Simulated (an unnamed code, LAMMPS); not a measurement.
# Site preference of N in place of O in glassy 72SiO2-6Al2O3-22SrO (mol %) (93 atoms), part 3 of 3

Aim: make N in place of O at several sites of glassy 72SiO2-6Al2O3-22SrO (mol %) (93 atoms), relax each, and compare their energies.

unnamed code; Kohn-Sham DFT, PBE, PAW (set soft_1), plane waves.

The cell: 23 Si, 4 Al, 7 Sr and 59 O. The quench rate of 10 K/ps is orders of magnitude faster than experiment. The starting topology of bonds comes from the classical model. Only the Γ point is sampled, in a cell whose shortest periodic width is 11 Å.

So far. Step 8 (N on a site of O, site O47): The relaxation converged after 10 steps, 0.321 eV below its start, with a largest force component of 0.043 eV/Å.

## Step 9: N on a site of O, site O91

The site has 3 bonded neighbours (SrAlSi) at 2.04 Å on average. 

The input, input.yaml:

```yaml
crystal:
  lattice:
    - [11.07404, 0.0, 0.0]
    - [0.0, 11.07404, 0.0]
    - [0.0, 0.0, 11.07404]
  atoms:
    [... atom lines 1 to 87 left out ...]
    - { symbol: O, position: [0.30011, 0.44069, 0.88056] }
    - { symbol: O, position: [0.28589, 0.08755, 0.48445] }
    - { symbol: O, position: [0.87983, 0.8568, 0.18512] }
    - { symbol: "N", position: [0.10626, 0.25645, 0.91814], spin: 0.6 }
    - { symbol: O, position: [0.7436, 0.47346, 0.87473] }
    - { symbol: O, position: [0.12088, 0.44559, 0.69893] }
magnetization:
  spin_polarized: true
kpoints:
  mp_grid: { grid: [1, 1, 1] }
hamiltonian:
  xc: pbe
  pseudopotentials: { kind: paw, paw: { folder: soft_1 } }
scf:
  occupations: { method: fermi_dirac, width: 0.025 }
  lower_state_search: "off"
output:
  forces: true
  eigenvalues: true
relax:
  f_tol: 0.05
  max_steps: 90
```

Started as:

```sh
$ dft run input.yaml --threads 4 --pin off --max-ram 8192MiB --backend cpu --events-out ev --progress --plain --runs-dir out
```

Numbers of over 12 decimals in the logs are rounded to 6 here.

Log:

```text
[...]
Crystal: 93 atoms, lattice volume = 1358.058 Å³
Basis set: ecut = 420 eV, 26745 PW (Γ), exchange–correlation on 150×150×150 points (8 copies of the dense FFT grid, shifted against one another)
Bands: 358, of which v1, the nominal top of the filled ones, is band 264 counted from 1 (263 counted from 0)
Symmetry: 1 space group operations
[...]
k-points: 1
[...]
Starting moments: Σ|m| = 2.4 μB on 4 of 93 sites
[...]
SCF iter   1: F=—  HF=-75045.024767 eV  |F-HF|=—  |Δ(HF+E_count)|=         —  Δρ=5.14e-2 (↑4.82e-2 ↓5.14e-2)  dr2=1.84e2  dr2_m=3.80e-1  M=0.022 μB ∫|m|=0.303 μB  β_m=0.30  ethr=3.10e-3  ⟨swp⟩=10.0  Hψ=4061  notcnv=0  defer=141
[...]
SCF iter   3: F=—  HF=-74993.508542 eV  |F-HF|=—  |Δ(HF+E_count)|=    1.42e1  Δρ=1.75e-2 (↑1.45e-2 ↓1.75e-2)  dr2=1.46e1  dr2_m=2.56e-1  M=1.000 μB ∫|m|=1.079 μB  β_m=0.30  ethr=3.10e-3  ⟨swp⟩=3.0  Hψ=1280  notcnv=0  defer=178
[...]
SCF iter   8: F=—  HF=-74990.074812 eV  |F-HF|=—  |Δ(HF+E_count)|=   7.32e-3  Δρ=1.56e-3 (↑1.37e-3 ↓1.56e-3)  dr2=2.86e-2  dr2_m=2.19e-2  M=1.000 μB ∫|m|=1.059 μB  β_m=0.30  ethr=5.39e-5  ⟨swp⟩=4.0  Hψ=984  notcnv=0  defer=172
[...]
SCF iter  13: F=-74990.106694 eV  HF=-74990.106695 eV  |F-HF|=1.19e-6  |Δ(HF+E_count)|=   9.05e-7  Δρ=1.39e-5 (↑1.31e-5 ↓1.39e-5)  dr2=8.49e-6  dr2_m=3.87e-7  M=1.000 μB ∫|m|=1.085 μB  ethr=1.19e-8  ⟨swp⟩=21.0  Hψ=5041  notcnv=0
SCF 1 converged in 13 iterations: F = -74990.106694 eV  dr2 = 8.49e-6
[...]
relax step   1: F+E_penalty+E_count = -74990.10669382 eV  Δ(F+E_penalty+E_count) = +0.000e0 eV  max|allowed force component| = 1.929e0 eV/Å  Δτ_max = 0.0000 Å  (13 SCF iters, dr2 threshold 6.25e-5 eV, accepted)
[... from here on, the SCF cycles and remarks between the steps are left out ...]
relax step   2: F+E_penalty+E_count = -74990.23253072 eV  Δ(F+E_penalty+E_count) = -1.258e-1 eV  max|allowed force component| = 1.011e0 eV/Å  Δτ_max = 0.0591 Å  (5 SCF iters, dr2 threshold 1.00e-4 eV, accepted)
relax step   3: F+E_penalty+E_count = -74990.28897323 eV  Δ(F+E_penalty+E_count) = -5.644e-2 eV  max|allowed force component| = 1.839e-1 eV/Å  Δτ_max = 0.0537 Å  (6 SCF iters, dr2 threshold 6.39e-5 eV, accepted)
relax step   4: F+E_penalty+E_count = -74990.29810311 eV  Δ(F+E_penalty+E_count) = -9.130e-3 eV  max|allowed force component| = 1.109e-1 eV/Å  Δτ_max = 0.0267 Å  (8 SCF iters, accepted)
relax step   5: F+E_penalty+E_count = -74990.26086763 eV  Δ(F+E_penalty+E_count) = +3.724e-2 eV  max|allowed force component| = 3.647e-1 eV/Å  Δτ_max = 0.1042 Å  (10 SCF iters, rejected (line search))
relax step   6: F+E_penalty+E_count = -74990.30667791 eV  Δ(F+E_penalty+E_count) = -8.575e-3 eV  max|allowed force component| = 5.435e-2 eV/Å  Δτ_max = 0.0256 Å  (10 SCF iters, accepted)
relax step   7: F+E_penalty+E_count = -74990.30295061 eV  Δ(F+E_penalty+E_count) = +3.727e-3 eV  max|allowed force component| = 1.472e-1 eV/Å  Δτ_max = 0.0519 Å  (9 SCF iters, rejected (line search))
relax step   8: F+E_penalty+E_count = -74990.30914224 eV  Δ(F+E_penalty+E_count) = -2.464e-3 eV  max|allowed force component| = 1.884e-2 eV/Å  Δτ_max = 0.0251 Å  (9 SCF iters, accepted)
SCF converged after 9 iterations
Magnetization: 1.0000 μB (264.0000 up, 263.0000 down)
Absolute magnetization: 1.0881 μB (∫|ρ↑−ρ↓|, with the PAW one-centre terms)
[...]
Per-site moments (μB) at R_I (Å): [(-3.7413447047360856e-5, 0.665433), (2.114602627295427e-6, 0.669206), (1.7577194082163373e-7, 0.654202), (2.6735184076956795e-6, 0.664886), (-5.623180846455089e-5, 0.665982), [...]
Free energy (F): -74990.309142 eV
[...]
Internal energy: -74990.309142 eV  (E = F + TS)
E sigma→0 (E₀):  -74990.309142 eV
Fermi energy:    4.373681 eV
[...]
Σ components = -74990.309142   (vs F -74990.309142, Δ=0.00e0)
--- Forces (eV/Å), atoms counted from 1 ---
  atom   1  Si     0.00340491    -0.01367249     0.00418432
  atom   2  Si     0.00047113     0.00515262    -0.00351295
  atom   3  Si    -0.00495165     0.00512032     0.00273745
  atom   4  Si     0.00360297     0.00557636     0.01073616
[...]
atom  93  O     -0.00357721     0.01465309    -0.00201615
  max |Σ_I F_I| component: 1.01e-4 eV/Å
--- Band table (eV) ---
[...]
--- Relaxed structure (8 steps of the walk, 6 accepted, 0 SCFs on fresh bases) ---
  F+E_penalty+E_count = -74990.30914224 eV   max|allowed force component| = 1.884e-2 eV/Å
  atoms:
    - { symbol: Si, position: [0.133722, 0.560586, 0.598360] }
    - { symbol: Si, position: [0.733886, 0.116842, 0.071309] }
    - { symbol: Si, position: [0.381250, 0.567848, 0.213593] }
    - { symbol: Si, position: [0.469021, 0.430833, 0.591312] }
[...]
- { symbol: O, position: [0.122906, 0.448478, 0.692258] }
```

Elapsed: 5.2 min, on 4 threads of Arm Neoverse V1, shared host; peak memory 2.7 GiB; 20 min of CPU time.

The relaxation converged after 8 steps, 0.202 eV below its start, with a largest force component of 0.019 eV/Å.

The surroundings of the N atom, after relaxation, nearest first, numbered as they follow in the input and with coordinates relative to it.

| atom | x | y | z | distance (Å) | bonds | moment (μB) |
| --- | --- | --- | --- | --- | --- | --- |
| N91 | 0.00 | 0.00 | 0.00 | 0.00 | 3 | 0.50 |
| Si17 | -0.56 | 0.94 | 1.33 | 1.72 | 4 | 0.00 |
| Al25 | -0.05 | 0.55 | -1.83 | 1.91 | 4 | 0.00 |
| O47 | -1.76 | 0.23 | -1.92 | 2.62 | 2 | 0.07 |
| Sr33 | 0.35 | -2.19 | 1.46 | 2.65 | 6 | 0.00 |
| O44 | 0.56 | 2.03 | 1.76 | 2.74 | 2 | 0.03 |
| O36 | -0.63 | -0.05 | 2.67 | 2.74 | 3 | 0.00 |
| O70 | -1.95 | 1.68 | 0.96 | 2.75 | 3 | 0.02 |
| O41 | 0.92 | -0.56 | -2.76 | 2.96 | 2 | 0.00 |
| O88 | 2.15 | 2.07 | -0.38 | 3.01 | 3 | 0.01 |
| O80 | 2.99 | -0.53 | -0.44 | 3.07 | 2 | 0.01 |

The column of bonds counts only the pairs O-Si within 2.16 Å, O-Sr within 3.33 Å, O-Al within 2.27 Å, Si-N within 2.12 Å, Sr-N within 3.11 Å, Al-N within 2.33 Å; other neighbours, such as metal atoms beside each other in a compound, aren't counted, and periodic images can show an atom twice.

The largest move is 0.13 Å, by O41.

## Step 10: N on a site of O, site O63

The site has 2 bonded neighbours (Si2) at 1.62 Å on average. 

input.yaml, the sections that differ from step 9:

```yaml
crystal:
  lattice:
    - [11.07404, 0.0, 0.0]
    - [0.0, 11.07404, 0.0]
    - [0.0, 0.0, 11.07404]
  atoms:
    [... atom lines 1 to 59 left out ...]
    - { symbol: O, position: [0.99644, 0.90801, 0.43025] }
    - { symbol: O, position: [0.51642, 0.93436, 0.50028] }
    - { symbol: O, position: [0.49912, 0.87135, 0.08825] }
    - { symbol: "N", position: [0.15947, 0.30743, 0.36928], spin: 0.6 }
    - { symbol: O, position: [0.98876, 0.59353, 0.58051] }
    - { symbol: O, position: [0.87129, 0.68235, 0.38003] }
    - { symbol: O, position: [0.1365, 0.61896, 0.91958] }
    [... atom lines 67 to 93 left out ...]
# magnetization, kpoints, hamiltonian, scf, output, relax: as in step 9
```

Log:

```text
[...]
Crystal: 93 atoms, lattice volume = 1358.058 Å³
Basis set: ecut = 420 eV, 26745 PW (Γ), exchange–correlation on 150×150×150 points (8 copies of the dense FFT grid, shifted against one another)
Bands: 358, of which v1, the nominal top of the filled ones, is band 264 counted from 1 (263 counted from 0)
Symmetry: 1 space group operations
[...]
k-points: 1
[...]
Starting moments: Σ|m| = 1.8 μB on 3 of 93 sites
[...]
SCF iter   1: F=—  HF=-75043.054197 eV  |F-HF|=—  |Δ(HF+E_count)|=         —  Δρ=5.08e-2 (↑4.85e-2 ↓5.08e-2)  dr2=1.76e2  dr2_m=3.01e-1  M=0.088 μB ∫|m|=0.286 μB  β_m=0.30  ethr=3.10e-3  ⟨swp⟩=10.0  Hψ=4082  notcnv=0  defer=138
[...]
spin=Collinear: Kerker preconditioning applied to the charge; magnetization (m = ρ↑ − ρ↓) channel mixes plain (no charge-response kernel on spin).
SCF iter   2: F=—  HF=-75016.379961 eV  |F-HF|=—  |Δ(HF+E_count)|=    2.67e1  Δρ=3.02e-2 (↑2.86e-2 ↓3.02e-2)  dr2=8.70e1  dr2_m=1.41e-1  M=0.041 μB ∫|m|=0.209 μB  β_m=0.30  ethr=3.10e-3  ⟨swp⟩=2.0  Hψ=1227  notcnv=0  defer=180
SCF iter   3: F=—  HF=-75001.823221 eV  |F-HF|=—  |Δ(HF+E_count)|=    1.46e1  Δρ=1.95e-2 (↑1.64e-2 ↓1.95e-2)  dr2=3.69e1  dr2_m=2.69e-1  M=1.000 μB ∫|m|=1.040 μB  β_m=0.30  ethr=3.10e-3  ⟨swp⟩=3.0  Hψ=1068  notcnv=0  defer=180
[...]
SCF iter  12: F=—  HF=-74990.012129 eV  |F-HF|=—  |Δ(HF+E_count)|=   8.12e-2  Δρ=2.50e-3 (↑2.03e-3 ↓2.50e-3)  dr2=4.94e-1  dr2_m=4.53e-3  M=0.813 μB ∫|m|=0.893 μB  β_m=0.30  ethr=1.22e-4  ⟨swp⟩=5.5  Hψ=926  notcnv=0  defer=172
[...]
SCF iter  15: F=—  HF=-74989.983514 eV  |F-HF|=—  |Δ(HF+E_count)|=   7.06e-3  Δρ=1.02e-3 (↑7.37e-4 ↓1.02e-3)  dr2=8.74e-2  dr2_m=2.83e-3  M=0.985 μB ∫|m|=1.052 μB  β_m=0.28  ethr=5.07e-5  ⟨swp⟩=3.0  Hψ=581  notcnv=0  defer=172
[...]
SCF iter  23: F=-74989.971258 eV  HF=-74989.971254 eV  |F-HF|=4.08e-6  |Δ(HF+E_count)|=   3.33e-5  Δρ=3.05e-5 (↑2.70e-5 ↓3.05e-5)  dr2=3.05e-6  dr2_m=9.42e-6  M=0.994 μB ∫|m|=1.078 μB  β_m=0.85  ethr=8.09e-9  ⟨swp⟩=4.5  Hψ=2444  notcnv=0
SCF iter  24: F=-74989.971258 eV  HF=-74989.971264 eV  |F-HF|=5.56e-6  |Δ(HF+E_count)|=   9.69e-6  Δρ=1.73e-5 (↑1.09e-5 ↓1.73e-5)  dr2=7.54e-6  dr2_m=6.10e-7  M=0.995 μB ∫|m|=1.079 μB  ethr=5.78e-10  ⟨swp⟩=3.0  Hψ=2712  notcnv=0
SCF 1 converged in 24 iterations: F = -74989.971258 eV  dr2 = 7.54e-6
[...]
relax step   1: F+E_penalty+E_count = -74989.97125807 eV  Δ(F+E_penalty+E_count) = +0.000e0 eV  max|allowed force component| = 1.170e0 eV/Å  Δτ_max = 0.0000 Å  (24 SCF iters, dr2 threshold 6.25e-5 eV, accepted)
[... from here on, the SCF cycles and remarks between the steps are left out ...]
relax step   2: F+E_penalty+E_count = -74990.07411823 eV  Δ(F+E_penalty+E_count) = -1.029e-1 eV  max|allowed force component| = 6.576e-1 eV/Å  Δτ_max = 0.0424 Å  (13 SCF iters, dr2 threshold 8.55e-5 eV, accepted)
relax step   3: F+E_penalty+E_count = -74990.12421536 eV  Δ(F+E_penalty+E_count) = -5.010e-2 eV  max|allowed force component| = 1.402e-1 eV/Å  Δτ_max = 0.0487 Å  (14 SCF iters, dr2 threshold 2.70e-5 eV, accepted)
relax step   4: F+E_penalty+E_count = -74990.01876467 eV  Δ(F+E_penalty+E_count) = +1.055e-1 eV  max|allowed force component| = 3.938e-1 eV/Å  Δτ_max = 0.1524 Å  (14 SCF iters, rejected (line search))
relax step   5: F+E_penalty+E_count = -74990.14511013 eV  Δ(F+E_penalty+E_count) = -2.089e-2 eV  max|allowed force component| = 7.598e-2 eV/Å  Δτ_max = 0.0386 Å  (14 SCF iters, accepted)
relax step   6: F+E_penalty+E_count = -74990.14541182 eV  Δ(F+E_penalty+E_count) = -3.017e-4 eV  max|allowed force component| = 1.298e-1 eV/Å  Δτ_max = 0.0409 Å  (14 SCF iters, accepted)
relax step   7: F+E_penalty+E_count = -74990.15010108 eV  Δ(F+E_penalty+E_count) = -4.689e-3 eV  max|allowed force component| = 5.860e-2 eV/Å  Δτ_max = 0.0237 Å  (8 SCF iters, dr2 threshold 4.95e-6 eV, accepted)
relax step   8: F+E_penalty+E_count = -74990.14987395 eV  Δ(F+E_penalty+E_count) = +2.271e-4 eV  max|allowed force component| = 1.025e-1 eV/Å  Δτ_max = 0.0302 Å  (12 SCF iters, rejected (line search))
relax step   9: F+E_penalty+E_count = -74990.15182087 eV  Δ(F+E_penalty+E_count) = -1.720e-3 eV  max|allowed force component| = 4.282e-2 eV/Å  Δτ_max = 0.0145 Å  (11 SCF iters, accepted)
SCF converged after 11 iterations
Magnetization: 0.9959 μB (263.9980 up, 263.0020 down)
Absolute magnetization: 1.0837 μB (∫|ρ↑−ρ↓|, with the PAW one-centre terms)
[...]
Per-site moments (μB) at R_I (Å): [(-0.000311847, 0.665742), (1.9636097990581198e-5, 0.669647), (0.000224248, 0.654228), (4.197683260531322e-5, 0.664694), (-0.00110311, 0.671235), [...]
Free energy (F): -74990.151821 eV
[...]
Internal energy: -74990.143135 eV  (E = F + TS)
E sigma→0 (E₀):  -74990.147478 eV
Entropy (-TS):   -0.008685 eV (-0.093 meV/atom)
Fermi energy:    3.903486 eV
[...]
Σ components = -74990.151821   (vs F -74990.151821, Δ=0.00e0)
--- Forces (eV/Å), atoms counted from 1 ---
  atom   1  Si     0.00312412    -0.01082787     0.00191763
  atom   2  Si    -0.00353636    -0.01180537    -0.01626245
  atom   3  Si     0.01282262    -0.00253777    -0.00209776
  atom   4  Si    -0.00217878    -0.01116630    -0.02057347
[...]
atom  93  O      0.00141271     0.00390908    -0.00861698
  max |Σ_I F_I| component: 2.98e-5 eV/Å
--- Band table (eV) ---
[...]
--- Relaxed structure (9 steps of the walk, 7 accepted, 0 SCFs on fresh bases) ---
  F+E_penalty+E_count = -74990.15182087 eV   max|allowed force component| = 4.282e-2 eV/Å
  atoms:
    - { symbol: Si, position: [0.132624, 0.555153, 0.603214] }
    - { symbol: Si, position: [0.731385, 0.116793, 0.068306] }
    - { symbol: Si, position: [0.384458, 0.571613, 0.214188] }
    - { symbol: Si, position: [0.472811, 0.436643, 0.595406] }
[...]
- { symbol: O, position: [0.121608, 0.444249, 0.698600] }
```

Wall time 7.6 min (4 threads); peak memory 2.7 GiB.

The relaxation converged after 9 steps, 0.181 eV below its start, with a largest force component of 0.043 eV/Å.

Local excerpt of 10 atoms (numbers count through the whole input) about the N atom, after relaxation; x, y, z are measured from there.

```
atom      x      y      z  distance (Å)  bonds  moment (μB)
 N63   0.00   0.00   0.00          0.00      2         0.45
 Si5  -0.97  -1.02  -0.91          1.67      4         0.00
Si13   1.11   1.21   0.40          1.69      4         0.00
 O40   0.04  -2.34  -1.14          2.60      3         0.04
 O58   0.20   2.42   0.98          2.62      2         0.07
 O71  -2.38  -1.31  -0.15          2.72      2         0.01
 O53   1.97   1.60  -0.97          2.72      3         0.01
 O54   2.18   0.85   1.58          2.82      2         0.01
 O36  -1.31  -0.70  -2.52          2.93      3         0.00
 O89   1.38  -2.40   1.20          3.01      2         0.00
```

The column of bonds counts only the pairs O-Si within 2.16 Å, O-Sr within 3.05 Å, O-Al within 2.27 Å, Si-N within 2.08 Å; other neighbours, such as metal atoms beside each other in a compound, aren't counted, and periodic images can show an atom twice.

The largest move is 0.13 Å, by O54.

## Step 11: The sites compared

All these cells hold the same atoms, so their energies can be compared with no chemical potential.

| site | neighbours | mean distance (Å) | atoms within 6 Å | energy over the best site (eV) | before relaxation (eV) | gain on relaxing (eV) | moment (μB) |
| --- | --- | --- | --- | --- | --- | --- | --- |
| O39 | Sr2Si2 | 2.22 | 57 | 0.00 | 0.00 | 0.20 | 1.0 |
| O69 | Si2 | 1.63 | 63 | 0.01 | 0.16 | 0.35 | 1.0 |
| O91 | SrAlSi | 2.04 | 62 | 0.07 | 0.07 | 0.20 | 1.0 |
| O84 | SrSi2 | 2.02 | 58 | 0.20 | 0.19 | 0.19 | 1.0 |
| O63 | Si2 | 1.62 | 61 | 0.23 | 0.21 | 0.18 | 1.0 |
| O47 | AlSi | 1.67 | 67 | 0.45 | 0.57 | 0.32 | 1.0 |

Neighbours are those of the relaxed host within 2.16 Å (O-Si), 3.33 Å (O-Sr), 2.27 Å (O-Al); other pairs aren't counted.

## Step 12: Findings

The cheapest site is O39 (4 neighbours, Sr2Si2); the dearest, O47 (2 neighbours, AlSi), costs 0.45 eV more. O69 lies within 0.02 eV of the cheapest, a tie at this tolerance. By coordination the energies over the best site are 0.01 to 0.45 eV with 2 neighbours, 0.07 to 0.20 eV with 3 neighbours and 0.00 eV with 4 neighbours. Relaxation gains 0.18 to 0.35 eV and leaves the best site the same.

Caveats: Defects are neutral and interact with their images. The reference ran with fermi-dirac smearing of 0.05 eV, but 6 of the 6 defect cells with fermi-dirac smearing of 0.025 eV, spin polarised. In a disordered cell the relaxation can also rearrange atoms far from the site. In the spin-polarised runs the search for a state of lower energy was switched off. Only 6 of the 59 O sites were tried; unless symmetry makes the others alike to these, a cheaper one may exist. A local or semilocal functional tends to spread out the unpaired spin of such defects.

The DFT runs together took 44 min of wall time.

[Logs are printed without paths, hosts, clocks, repeated set-up lines and the standing remarks that a program may print on its own settings, such as how far it seeks lower states.]

[Hosts, paths, dates, database ids (printed as entryN), source tags and the programs' standing remarks are cut or masked in the printed files.]
